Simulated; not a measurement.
Rows from a G0W0 calculation on WTe2/WTe2/WTe2 (multilayer of trigonal-prismatic sheets) (G0W0 on PBEsol, plane waves, PAW; 9×9×1 mesh, 781 empty bands, screening to 70 eV), in eV. Spin-orbit coupling is left out.

```
row                      k  band   start       Σx  Σc at the solution      Vxc
  A  (0.222, 0.222, 0.000)    c2  -3.346  -13.491              -3.377  -17.296
  B  (0.222, 0.222, 0.000)    c1  -3.683  -13.563              -3.227  -17.198
  C                      Γ    c1  -1.442  -12.785              -3.816  -17.065
  D                      Γ    v2  -4.603  -17.605               0.677  -16.945
  E                      Γ    v1  -4.518  -18.444               0.397  -18.172
  F  (0.222, 0.222, 0.000)    v1  -5.076  -17.905               0.715  -17.248
```

**Question.** Give the quasiparticle energies and the shift of each level.

The quasiparticle equation reads E = start + Σx + Σc(E) − Vxc.

```csv
row,E (eV),shift (eV)
A,-2.918,+0.428
B,-3.275,+0.408
C,-0.978,+0.464
D,-4.587,+0.016
E,-4.394,+0.125
F,-5.018,+0.058
```

The gap over the computed points goes from 0.84 eV to 1.12 eV.

Limits: not at the basis limit; coarse mesh for a sheet; no spin-orbit coupling.

The run (G0W0, PBEsol, Te2W, 9 atoms, k-mesh 9×9×1, cutoff 420 eV, 781 empty bands, screening cutoff 70 eV, contour deformation) took 3.4 min on 1 × NVIDIA H100 80GB HBM3 (shared by up to 6 runs) with 3 threads of AMD EPYC 7R13 (Zen 3), shared host.

[Paths, hosts, dates, memory and timing lines, banners, echoed tables and standing remarks are left out of the program output.]

[Logs are printed without paths, hosts, clocks, repeated set-up lines and the standing remarks that a program may print on its own settings, such as how far it seeks lower states.]

[Runs of the session that timed out or met a known fault of the program may be left out.]

[Cells called generated may have been cut or substituted from an entry of the Crystallography Open Database or the Materials Project.]

[Hosts, paths, dates, database ids (printed as entryN), source tags and the programs' standing remarks are cut or masked in the printed files.]
